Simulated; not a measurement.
# Generalised stacking fault on (111) (glide set) of a Ge-Sn solid solution (48 atoms): cost and accuracy of settings

Aim: see how far forces, energy and pressure of generalised stacking fault on (111) (glide set) of a Ge-Sn solid solution (48 atoms) move when the settings change, and what each change costs. A setting counts as converged where the r.m.s. difference of forces stays under 1 % of the r.m.s. force.

Main program and level: unnamed code; Kohn-Sham DFT, PBE, PAW (set soft_2), plane waves.

## 1. The starting structure

The cell holds 48 atoms: 34 Ge and 14 Sn. Its edges and angles: a = 8.334 Å, b = 7.218 Å, c = 20.867 Å, α = 90.0°, β = 79.5°, γ = 90.0°. It derives from Ge and Sn. Diamond-structure Ge lattice (a = 5.8932 Å, the value set for the mixture), cell with z along [111], 2 x 1 x 2 periods; the third cell vector is tilted by 0.917 of 1/2[1-10] and lengthened by 0.1 Å, so the cell holds one fault (glide set); displaced by a Gaussian of 0.01 Å; 14 of 48 Ge sites given to Sn at random (lattice constant by Vegard's rule between Ge and Sn).

What the set-up can't give: The host structure and its lattice constant were typed by rule, without a check against the phase diagram.

## 2. Plane-wave single point

The first run fixes the reference, at a cutoff of 420 eV.

Contents of input.yaml:

```yaml
crystal:
  lattice:
    - [8.33424, 0.0, 0.0]
    - [0.0, 7.21767, 0.0]
    - [3.81983, 0.0, 20.51464]
  atoms:
    - { symbol: Ge, position: [0.74269, 0.50103, 0.02077] }
    - { symbol: Sn, position: [0.68231, 0.4986, 0.14553] }
    - { symbol: Sn, position: [0.6663, 0.83367, 0.1874] }
    - { symbol: Ge, position: [0.60777, 0.83482, 0.31122] }
    - { symbol: Sn, position: [0.24264, 0.50103, 0.01994] }
    - { symbol: Ge, position: [0.18487, 0.49779, 0.14474] }
    - { symbol: Ge, position: [0.16275, 0.83304, 0.18564] }
    - { symbol: Ge, position: [0.10664, 0.83305, 0.31065] }
    - { symbol: Ge, position: [0.49153, 0.99911, 0.02025] }
    - { symbol: Ge, position: [0.43406, 0.00075, 0.14518] }
    - { symbol: Sn, position: [0.41231, 0.33213, 0.1864] }
    - { symbol: Ge, position: [0.35657, 0.33385, 0.31087] }
    - { symbol: Sn, position: [0.33577, 0.6677, 0.35283] }
    - { symbol: Sn, position: [0.27975, 0.66689, 0.477] }
    - { symbol: Ge, position: [0.58812, 0.16778, 0.35196] }
    - { symbol: Ge, position: [0.53057, 0.16841, 0.47635] }
    - { symbol: Ge, position: [0.51164, 0.50112, 0.51825] }
    - { symbol: Ge, position: [0.45644, 0.49768, 0.6422] }
    - { symbol: Ge, position: [0.43443, 0.83282, 0.6847] }
    - { symbol: Ge, position: [0.37881, 0.83268, 0.80758] }
    - { symbol: Ge, position: [0.99054, 0.9994, 0.02117] }
    - { symbol: Sn, position: [0.93459, 0.998, 0.14516] }
    - { symbol: Ge, position: [0.91272, 0.33286, 0.18689] }
    - { symbol: Ge, position: [0.85708, 0.33302, 0.31095] }
    - { symbol: Ge, position: [0.83933, 0.66652, 0.35154] }
    - { symbol: Ge, position: [0.78114, 0.66918, 0.47727] }
    - { symbol: Sn, position: [0.08855, 0.16598, 0.35245] }
    - { symbol: Ge, position: [0.03149, 0.16681, 0.47619] }
    - { symbol: Ge, position: [0.01292, 0.50097, 0.51887] }
    - { symbol: Ge, position: [0.95609, 0.49984, 0.64216] }
    - { symbol: Ge, position: [0.93629, 0.83519, 0.68362] }
    - { symbol: Ge, position: [0.87744, 0.83298, 0.80869] }
    - { symbol: Ge, position: [0.26302, 0.00089, 0.51829] }
    - { symbol: Ge, position: [0.20771, 0.0002, 0.64123] }
    - { symbol: Ge, position: [0.18725, 0.33363, 0.6841] }
    - { symbol: Ge, position: [0.12895, 0.33514, 0.80907] }
    - { symbol: Ge, position: [0.10968, 0.6653, 0.85071] }
    - { symbol: Ge, position: [0.05129, 0.66656, 0.97492] }
    - { symbol: Sn, position: [0.35986, 0.16605, 0.8504] }
    - { symbol: Sn, position: [0.30396, 0.16723, 0.97492] }
    - { symbol: Sn, position: [0.76222, 0.99876, 0.51824] }
    - { symbol: Sn, position: [0.7074, 0.99976, 0.64201] }
    - { symbol: Sn, position: [0.68599, 0.3331, 0.68388] }
    - { symbol: Ge, position: [0.62921, 0.33313, 0.80772] }
    - { symbol: Sn, position: [0.61108, 0.66667, 0.84966] }
    - { symbol: Ge, position: [0.55068, 0.66691, 0.97539] }
    - { symbol: Ge, position: [0.85898, 0.16733, 0.85016] }
    - { symbol: Ge, position: [0.80524, 0.16854, 0.9739] }
kpoints:
  mp_grid: { grid: [2, 2, 1] }
hamiltonian:
  xc: pbe
scf:
  occupations: { method: gaussian, width: 0.05 }
output:
  forces: true
  stress: true
  populations: true
  dos:
    method: { smearing: { sigma: 0.1 } }
    de: 0.1
    projected: { site_lists: { Ge: [Ge], Sn: [Sn] } }
  eigenvalues: true
  write_density: true
  write_potential: true
  volumetric_format: npy
  elf: true
```

Launch:

```console
dft run input.yaml --threads 4 --pin off --max-ram 8192MiB --backend cpu --events-out ev --progress --plain --runs-dir out
```

Numbers of over 12 decimals in the logs are rounded to 6 here.

Output:

```text
Engine: dft, aarch64-unknown-linux-gnu
Pseudopotentials: kind: paw
Pseudopotential: Ge, paw, valence charge 14, recommended cutoff 420 eV (normal), Ge.paw
Pseudopotential: Sn, paw, valence charge 14, recommended cutoff 420 eV (normal), Sn.paw
[... 5 lines on functional and potentials left out ...]
Crystal: 48 atoms, lattice volume = 1234.033 Å³
Basis set: ecut = 420 eV, 24073 PW (Γ), exchange–correlation on 120×100×288 points (8 copies of the dense FFT grid, shifted against one another)
Bands: 404, of which v1, the nominal top of the filled ones, is band 336 counted from 1 (335 counted from 0)
Symmetry: 1 space group operations
Space group: P1 (ITA 1), of the structure as read, at distance tolerance 1.1e-4 Å
k-points: 4
[... 5 lines on functional and potentials left out ...]
Initial density: superposition of atomic densities (neutral atoms: chi_scale 0, normalization atom), corrected by the library's trained network
Initial wavefunctions: pseudopotential atomic-orbital guess
Functional: x = pbe(κ = 0.804, μ = 0.219515), c = pbe(β = 0.066725)
SCF iter   1: F=—  HF=-230358.543387 eV  |F-HF|=—  |Δ(HF+E_count)|=         —  Δρ=1.74e-3  dr2=5.60e-2  ethr=1.77e-3  ⟨swp⟩=6.0  Hψ=6847  notcnv=0  defer=64
preconditioner: auto → LDOS  [insulator: Δε(μ)=0.058 eV  Ē_g=21.531 eV  σ=0.050 eV  W_gap=0.58  n_scr=310 (ndim 8)  ℏωp=27.4 eV  f_vac=0.076  D(μ)=10.22/eV (n_scr^D=36)  ε∞_Penn≈2.6  β→1.0]
SCF iter   2: F=—  HF=-230358.547887 eV  |F-HF|=—  |Δ(HF+E_count)|=   4.50e-3  Δρ=9.34e-4  dr2=3.64e-2  ethr=8.33e-6  ⟨swp⟩=2.0  Hψ=3237  notcnv=0  defer=239
SCF iter   3: F=—  HF=-230358.540053 eV  |F-HF|=—  |Δ(HF+E_count)|=   7.83e-3  Δρ=3.61e-4  dr2=6.59e-3  ethr=5.41e-6  ⟨swp⟩=2.0  Hψ=2044  notcnv=0  defer=239
SCF iter   4: F=—  HF=-230358.538744 eV  |F-HF|=—  |Δ(HF+E_count)|=   1.31e-3  Δρ=8.40e-5  dr2=1.96e-4  ethr=9.80e-7  ⟨swp⟩=2.0  Hψ=2042  notcnv=0  defer=239
SCF iter   5: F=—  HF=-230358.538712 eV  |F-HF|=—  |Δ(HF+E_count)|=   3.25e-5  Δρ=2.38e-5  dr2=1.61e-5  ethr=2.92e-8  ⟨swp⟩=2.0  Hψ=2043  notcnv=0  defer=239
SCF iter   6: F=—  HF=-230358.538293 eV  |F-HF|=—  |Δ(HF+E_count)|=   4.18e-4  Δρ=8.15e-6  dr2=1.65e-6  ethr=2.39e-9  ⟨swp⟩=2.0  Hψ=2721  notcnv=0  defer=239
SCF iter   7: F=—  HF=-230358.538294 eV  |F-HF|=—  |Δ(HF+E_count)|=   7.41e-7  Δρ=2.54e-6  dr2=1.46e-7  ethr=2.46e-10  ⟨swp⟩=2.0  Hψ=2043  notcnv=0  defer=239
SCF iter   8: F=-230358.538294 eV  HF=-230358.538294 eV  |F-HF|=9.23e-9  |Δ(HF+E_count)|=   1.46e-7  Δρ=8.11e-7  dr2=2.07e-8  ethr=1.49e-11  ⟨swp⟩=15.2  Hψ=12614  notcnv=0
SCF 1 converged in 8 iterations: F = -230358.538294 eV  dr2 = 2.07e-8
  greatest PAW one-centre occupation: 0.998 electrons in one spin orbital (limit 2), on the Ge atom at site 8 (counted from 0), in its partial waves of l = 2
SCF converged after 8 iterations
Free energy (F): -230358.538294 eV
Harris-Foulkes:  -230358.538294 eV  (|F-HF|=9.23e-9)
Internal energy: -230358.524688 eV  (E = F + TS)
E sigma→0 (E₀):  -230358.531491 eV
Entropy (-TS):   -0.013607 eV (-0.283 meV/atom)
Fermi energy:    8.440928 eV
--- Per-component energies (eV) ---
  E_band       = -6775.358873
  E_kinetic    = 6431.772968
  E_local      = -100816.587427  (includes V_loc(G=0)·N_el)
  E_nonlocal   = 13768.863333
  E_hartree    = 46508.290785
  E_xc         = -7923.090691
  E_vxc        = -3541.211630  (∫ρ·V_xc dr)
  E_paw        = -126599.384919  (= ΣΔE_a)
  E_vpaw       = -15634.789549  (= ΣTr[D̂ρ^β])
  E_aug_tail   = 0.010613  (compensation charges beyond the density's cutoff)
  E_ewald      = -61728.399349
  E_smearing   = -0.013607  (= −TS)
  E_closure    = -0.000000  (closes the sum)
  Σ components = -230358.538294   (vs F -230358.538294, Δ=0.00e0)
--- Forces (eV/Å), atoms counted from 1 ---
  atom   1  Ge     2.07411306    -0.67867255    -0.87819699
  atom   2  Sn     1.35837382    -0.65449773    -1.19376549
  atom   3  Sn    -1.66387469     0.67469441     1.00024205
  atom   4  Ge     0.80848501     0.46078175     0.90462763
  atom   5  Sn     3.05521042     0.14202030     1.30975690
  atom   6  Ge    -1.21975507     0.73878997     0.68881704
  atom   7  Ge     1.31277020    -0.73906145     0.53042208
  atom   8  Ge    -1.00212544    -0.53962263    -0.96967997
  atom   9  Ge     4.07617759    -2.08412339     1.55320459
  atom  10  Ge    -0.92089193    -0.83637435    -0.88481104
  atom  11  Sn    -1.27943810    -0.81342542     0.69344596
  atom  12  Ge     0.99280053    -0.56804798     0.33132639
  atom  13  Sn     0.26301573    -0.01240688    -1.79427784
  atom  14  Sn     0.11259928     0.04907246     1.71620966
[...]
atom  47  Ge     0.03318213     0.01771536    -0.05739948
  atom  48  Ge    -2.17511516     0.68950332    -0.29082095
  max |Σ_I F_I| component: 2.10e-5 eV/Å
--- Stress (GPa, compression-positive) ---
        6.824147      -1.172529       1.347744
       -1.172529       4.984890      -0.606526
        1.347744      -0.606526       5.699370
  P = ⅓ Tr σ = 5.8361 GPa (58.361 kbar)
--- Band table (eV) ---
  k-point 0: bands = ["-16.4838", "-16.4670", "-16.4326", "-16.4317", [... 388 levels ...], "12.6463", "12.8473", "12.9670", "13.0300", "13.0895", "13.0972", "13.1411", "13.1736", "13.2083", "13.2225", "13.2708", "13.3462"]
[...]
--- Löwdin populations: 48 sites ---
  site symbol       q [e]
     0     Ge     14.0467
     1     Sn     13.8316
     2     Sn     13.8195
[...]
47     Ge     13.9802
  spilling = 0.001647 (of n_electrons = 672.000000)
```

Run time: 2 min. Hardware: 4 threads of Arm Neoverse V1, shared host; peak memory 5.4 GiB.

The program notes that it cut back its work space to fit the memory limit.

Numbers from this run:

- free energy: -230358.5383 eV
- free energy per atom: -4799.1362 eV/atom
- SCF cycles: 8
- pressure: 5.836 GPa
- r.m.s. force component: 1.059 eV/Å
- longest force: 4.834 eV/Å
- Fermi energy: 8.441 eV
- levels partly filled by over 2 per cent: 3
- spilling of the projection: 0.001647

The r.m.s. force component of 1.1 eV/Å and the pressure of 5.8 GPa set the scale for the differences below.

## 3. Cutoff 250 eV

A lower cutoff means fewer plane waves; the question is what that does to the forces. It goes from 420 to 250 eV.

input.yaml, the sections that differ from step 2:

```yaml
output:
  forces: true
  stress: true
  populations: intrinsic
  dos:
    method: { smearing: { sigma: 0.08 } }
    de: 0.1
    projected: { site_lists: { Ge: [Ge], Sn: [Sn] } }
  eigenvalues: true
basis:
  ecutwfc: "250 eV"
# crystal, kpoints, hamiltonian, scf: as in step 2
```

Output:

```text
Warning: basis.ecutwfc = 250 eV is below the records' recommended 420 eV, and the density's cutoff is lower with it unless basis.ecutrho_ratio is high enough to keep the records' density cutoff: compare with a run at a higher cutoff
[...]
Crystal: 48 atoms, lattice volume = 1234.033 Å³
Basis set: ecut = 250 eV, 11101 PW (Γ), exchange–correlation on 90×80×216 points (8 copies of the dense FFT grid, shifted against one another)
Bands: 404, of which v1, the nominal top of the filled ones, is band 336 counted from 1 (335 counted from 0)
Symmetry: 1 space group operations
[...]
k-points: 4
[...]
SCF iter   1: F=—  HF=-230313.266042 eV  |F-HF|=—  |Δ(HF+E_count)|=         —  Δρ=8.73e-3  dr2=3.81e-1  ethr=1.77e-3  ⟨swp⟩=6.0  Hψ=5769  notcnv=0  defer=26
[...]
SCF iter   9: F=-230308.951753 eV  HF=-230308.951753 eV  |F-HF|=8.03e-9  |Δ(HF+E_count)|=   6.25e-8  Δρ=9.50e-7  dr2=1.39e-8  ethr=1.49e-11  ⟨swp⟩=11.2  Hψ=7385  notcnv=0
SCF 1 converged in 9 iterations: F = -230308.951753 eV  dr2 = 1.39e-8
[...]
SCF converged after 9 iterations
Free energy (F): -230308.951753 eV
[...]
Internal energy: -230308.938909 eV  (E = F + TS)
E sigma→0 (E₀):  -230308.945331 eV
Entropy (-TS):   -0.012845 eV (-0.268 meV/atom)
Fermi energy:    8.415399 eV
[...]
--- Forces (eV/Å), atoms counted from 1 ---
  atom   1  Ge     2.06587246    -0.75917972    -0.80424967
  atom   2  Sn     1.36883348    -0.66439671    -1.19979535
  atom   3  Sn    -1.69410576     0.68309747     1.00665982
  atom   4  Ge     0.80155960     0.45151787     0.91851900
  atom   5  Sn     3.07656131     0.05433893     1.40613740
  atom   6  Ge    -1.25278398     0.74045052     0.70665526
  atom   7  Ge     1.35249660    -0.74348489     0.55246756
  atom   8  Ge    -1.01981970    -0.54914578    -0.98094074
  atom   9  Ge     4.12148713    -2.18671442     1.65069616
  atom  10  Ge    -0.93595587    -0.86678365    -0.87829549
  atom  11  Sn    -1.27899696    -0.81558334     0.71483743
  atom  12  Ge     0.99013390    -0.57410890     0.33647622
  atom  13  Sn     0.28780889    -0.00823174    -1.82414443
  atom  14  Sn     0.11657567     0.04440212     1.74265137
[...]
atom  47  Ge     0.04835088     0.02550420    -0.08363128
  atom  48  Ge    -2.18374841     0.75836803    -0.35190349
  max |Σ_I F_I| component: 1.29e-5 eV/Å
--- Stress (GPa, compression-positive) ---
        6.050500      -1.174146       1.388149
       -1.174146       4.012136      -0.689317
        1.388149      -0.689317       4.841002
  P = ⅓ Tr σ = 4.9679 GPa (49.679 kbar)
--- Band table (eV) ---
[...]
--- intrinsic populations: 48 sites ---
  site symbol       q [e]
     0     Ge     14.0696
     1     Sn     13.8598
     2     Sn     13.8482
[...]
47     Ge     13.9993
  spilling = 0.000000 (of n_electrons = 672.000000)
```

Elapsed: 61 s, on 4 threads; peak memory 4.1 GiB.

The program notes that the cutoff lies under the one recommended for these potentials.

Forces differ from the reference by 33 meV/Å r.m.s., 3.1 % of their size, over a tolerance of 1 %; the energy by +1033 meV/atom and the pressure by -0.87 GPa. The setting is coarser than the default on purpose.

## 4. Functional PBEsol

PBEsol restores the gradient expansion of exchange for slowly varying densities and usually gives shorter bonds in solids than PBE.

This step: Kohn-Sham DFT, PBEsol, PAW (set soft_2), plane waves.

Edit input.yaml of step 3 so:

```diff
@@ -10,3 +10,3 @@
 hamiltonian:
-  xc: pbe
+  xc: pbesol
 scf:
@@ -16,3 +16,3 @@
   stress: true
-  populations: intrinsic
+  populations: true
   dos:
@@ -22,3 +22 @@
   eigenvalues: true
-basis:
-  ecutwfc: "250 eV"
```

Output:

```text
[...]
Crystal: 48 atoms, lattice volume = 1234.033 Å³
Basis set: ecut = 420 eV, 24073 PW (Γ), exchange–correlation on 120×100×288 points (8 copies of the dense FFT grid, shifted against one another)
Bands: 404, of which v1, the nominal top of the filled ones, is band 336 counted from 1 (335 counted from 0)
Symmetry: 1 space group operations
[...]
k-points: 4
[...]
SCF iter   1: F=—  HF=-227906.622614 eV  |F-HF|=—  |Δ(HF+E_count)|=         —  Δρ=3.37e-3  dr2=1.42e-1  ethr=1.77e-3  ⟨swp⟩=6.0  Hψ=6848  notcnv=0  defer=62
[...]
SCF iter   7: F=—  HF=-227906.589110 eV  |F-HF|=—  |Δ(HF+E_count)|=   5.03e-7  Δρ=3.25e-6  dr2=1.91e-7  ethr=3.49e-10  ⟨swp⟩=2.0  Hψ=2044  notcnv=0  defer=238
SCF iter   8: F=-227906.589110 eV  HF=-227906.589110 eV  |F-HF|=2.42e-8  |Δ(HF+E_count)|=   1.38e-7  Δρ=1.14e-6  dr2=3.93e-8  ethr=1.49e-11  ⟨swp⟩=11.2  Hψ=8228  notcnv=0
SCF 1 converged in 8 iterations: F = -227906.589110 eV  dr2 = 3.93e-8
[...]
SCF converged after 8 iterations
Free energy (F): -227906.589110 eV
[...]
Internal energy: -227906.575624 eV  (E = F + TS)
E sigma→0 (E₀):  -227906.582367 eV
Entropy (-TS):   -0.013486 eV (-0.281 meV/atom)
Fermi energy:    8.277805 eV
[...]
Σ components = -227906.589110   (vs F -227906.589110, Δ=0.00e0)
--- Forces (eV/Å), atoms counted from 1 ---
  atom   1  Ge     1.99569422    -0.63833236    -0.85202286
  atom   2  Sn     1.30298239    -0.63700229    -1.14371326
  atom   3  Sn    -1.60041179     0.65463009     0.95820499
  atom   4  Ge     0.76544575     0.43076884     0.87286707
[...]
atom  48  Ge    -2.09301363     0.64617757    -0.26939957
  max |Σ_I F_I| component: 9.17e-6 eV/Å
--- Stress (GPa, compression-positive) ---
        4.171683      -1.075519       1.303321
       -1.075519       2.176515      -0.640793
        1.303321      -0.640793       2.888331
  P = ⅓ Tr σ = 3.0788 GPa (30.788 kbar)
--- Band table (eV) ---
[...]
--- Löwdin populations: 48 sites ---
  site symbol       q [e]
     0     Ge     14.0458
     1     Sn     13.8359
     2     Sn     13.8240
[...]
47     Ge     13.9818
  spilling = 0.001590 (of n_electrons = 672.000000)
```

Run time: 1.9 min. Hardware: 4 threads; peak memory 5.4 GiB.

Forces differ from the reference by 40 meV/Å r.m.s., 3.8 % of their size; the pressure by -2.8 GPa.

## 5. Support functions medium

With localised support functions most steps grow linearly with size, though the diagonalisation grows faster unless the density matrix is cut; this run measures error and cost at this size. The level medium gives here a grid of 48×36×96 points and a radius of 4.41 Å.

This step: Kohn-Sham DFT, PBE, PAW (set soft_2), localised support functions (medium).

input.yaml, the sections that differ from step 4:

```yaml
hamiltonian:
  xc: pbe
scf:
  occupations: { method: gaussian, width: 0.05 }
  eigensolver: { kind: { support_functions: { accuracy: medium } } }
  mixing: { beta: 0.4 }
  max_iter: 150
output:
  forces: true
  stress: true
# crystal, kpoints: as in step 4
```

Output:

```text
Warning: scf.eigensolver.kind.support_functions: disabling space-group detection — the functions' gradient is summed over unrotated k-points, so no spatial operation reduces the k-mesh or symmetrises the density; time reversal is kept, so that k and −k are solved as one point where they differ and the mesh holds both, and exact exchange and, on two spinor components, a DFT+U term hold to it where the run has them: [...]
settings of this run that can trade accuracy for cost: scf.eigensolver.kind.support_functions [...]
[...]
Crystal: 48 atoms, lattice volume = 1234.033 Å³
Basis set: ecut = 420 eV, 24073 PW (Γ), exchange–correlation on 120×100×288 points (8 copies of the dense FFT grid, shifted against one another)
Bands: 404, of which v1, the nominal top of the filled ones, is band 336 counted from 1 (335 counted from 0)
Symmetry: 1 space group operations
k-points: 4
[...]
Eigensolver: Support functions (medium, 48×36×96 points, laid for a spacing of at most 0.228497 Å, radius 4.405853 Å, 2 species' potentials softened for the grid, 2 wholly corrected for its errors in the mean over positions, 2 with the egg-box correction, energy correction by stochastic trace)
[...]
SCF iter   1: F=—  HF=-230330.527262 eV  |F-HF|=—  |Δ(HF+E_count)|=         —  Δρ=2.87e-2  dr2=7.95e0  ethr=1.00e-1
[...]
SCF iter  11: F=—  HF=-230358.585638 eV  |F-HF|=—  |Δ(HF+E_count)|=   1.25e-3  Δρ=2.06e-5  dr2=3.96e-6  ethr=2.16e-9  κ⁻¹=2.0e-6(r=7)
SCF iter  12: F=-230358.586635 eV  HF=-230358.586636 eV  |F-HF|=3.36e-7  |Δ(HF+E_count)|=   9.98e-4  Δρ=1.03e-5  dr2=8.01e-7  ethr=5.89e-10
SCF 1 converged in 12 iterations: F = -230358.603553 eV  dr2 = 8.01e-7
[...]
SCF converged after 12 iterations
Stability not checked: this state was not tested for a lower state beside it, because the mixer in use, unlike msr1, does not test its closes by its own steps (another_mixer; see scf.mixing.algorithm and scf.lower_state_search)
Free energy (F): -230358.603553 eV
[...]
Internal energy: -230358.589996 eV  (E = F + TS)
E sigma→0 (E₀):  -230358.596774 eV
Entropy (-TS):   -0.013557 eV (-0.282 meV/atom)
Fermi energy:    8.440940 eV
[...]
Σ components = -230358.603553   (vs F -230358.603553, Δ=0.00e0)
--- Forces (eV/Å), atoms counted from 1 ---
  atom   1  Ge     2.07422115    -0.67868735    -0.87777124
  atom   2  Sn     1.35883279    -0.65448153    -1.19433164
  atom   3  Sn    -1.66447726     0.67457412     1.00101452
  atom   4  Ge     0.80833871     0.46037291     0.90392343
[...]
atom  48  Ge    -2.17522359     0.68942675    -0.29099744
  max |Σ_I F_I| component: 3.53e-3 eV/Å
--- Stress (GPa, compression-positive) ---
        6.823824      -1.172176       1.347363
       -1.172176       4.985185      -0.607368
        1.347363      -0.607369       5.701019
  P = ⅓ Tr σ = 5.8367 GPa (58.367 kbar)
--- Band table (eV) ---
[...]
guard bands above this table: 59 of the run's 404 bands (output.publish_guard_bands: true publishes all)
[...]
```

Run time: 2.8 min. Hardware: 4 threads; peak memory 2.6 GiB.

The program notes that the band table was not solved further than the SCF left it and it switched symmetry off.

Keys that differ from the reference: support_functions.accuracy = "medium", scf.max_iter = 150 and scf.mixing.beta = 0.4.

Forces differ from the reference by 0.42 meV/Å r.m.s., 0.039 % of their size, well within a tolerance of 1 %; the energy by -1.4 meV/atom.

[end of part 1 of 3]

[Logs are printed without paths, hosts, clocks, repeated set-up lines and the standing remarks that a program may print on its own settings, such as how far it seeks lower states.]

[Hosts, paths, dates, database ids (printed as entryN), source tags and the programs' standing remarks are cut or masked in the printed files.]
